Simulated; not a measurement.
# Calculated records

### Pt-Pd-Pt stack of (100) layers: Migdal–Eliashberg transition temperature

The cell holds 3 atoms: 2 Pt and 1 Pd. Its edges and angles: a = 2.672 Å, b = 2.672 Å, c = 31.580 Å, α = 90.0°, β = 90.0°, γ = 90.0°. Vacuum lies along c.

```xyz
3
Lattice="2.6717 0.0000 0.0000 0.0000 2.6717 0.0000 0.0000 0.0000 31.5800" Properties=species:S:1:pos:R:3
Pt    0.0000    0.0000    5.3819
Pd    1.3359    1.3359    7.4450
Pt    0.0000    0.0000    9.5081
```

- method: DFT PBE, scalar-relativistic, plane waves, PAW; PAW set soft_1
- program: unnamed code
- settings of one run: cutoff 420 eV, 12×12×1 k-mesh, Methfessel-Paxton occupations, smearing width 0.2 eV, 16×16×1 scattering mesh, 4×4×1 q-mesh, PAW set soft 1
- cost: 8 runs, 34 min in all on 4 threads of Arm Neoverse V1, shared host (the runs of this entry)
- notes: Values taken over the cell’s volume include its vacuum. The program’s warnings: eigensolver not converged and symmetry narrowed by fft grid. The resistivity is not converged: the component that moves most changes by 25 % between the two finest meshes at 300 K. No spin–orbit coupling, which matters for Pt. The structure is a hand-built model. By the run’s own test λ is not converged in the fine mesh: it moves by 38 % between the two finest. The run’s transport test calls it not converged in the mesh; ρ(300 K) moves by 25 % in the component that moves most. In 1 of the runs shown, the last among them, the self-energy step met imaginary modes and the program fell back to plain Fourier phonons, a sign of a lattice near an instability that the q mesh may not hold. μ* is a typed number, phonons are harmonic, and spin fluctuations are left out; at μ* = 0.13 McMillan’s formula turns 1 % in λ into about 3.0 % in Tc.
- meshes: q 4×4×1, k 12×12×1, scattering 16×16×1
- coupling constant λ: 0.691
- log mean phonon energy ħω_log: 8.19 meV
- Allen–Dynes Tc at μ* = 0.1: 3.32 K
- Allen–Dynes Tc at μ* = 0.13: 2.52 K
- anisotropic Eliashberg Tc at μ* = 0.1: 4.01 K
- anisotropic Eliashberg Tc at μ* = 0.13: 3.16 K

In the last run (PBE, q 4×4×1, k 12×12×1, scattering 16×16×1), with λ = 0.69 and ħω_log = 8.19 meV, Tc at μ* = 0.13 is 2.4 K by McMillan's formula, 2.5 K by Allen and Dynes's and 3.2 K by the anisotropic Eliashberg equations. Raising μ* from 0.10 to 0.16 lowers the Allen–Dynes value from 3.3 to 1.8 K.

[Logs are printed without paths, hosts, clocks, repeated set-up lines and the standing remarks that a program may print on its own settings, such as how far it seeks lower states.]

[Hosts, paths, dates, database ids (printed as entryN), source tags and the programs' standing remarks are cut or masked in the printed files.]
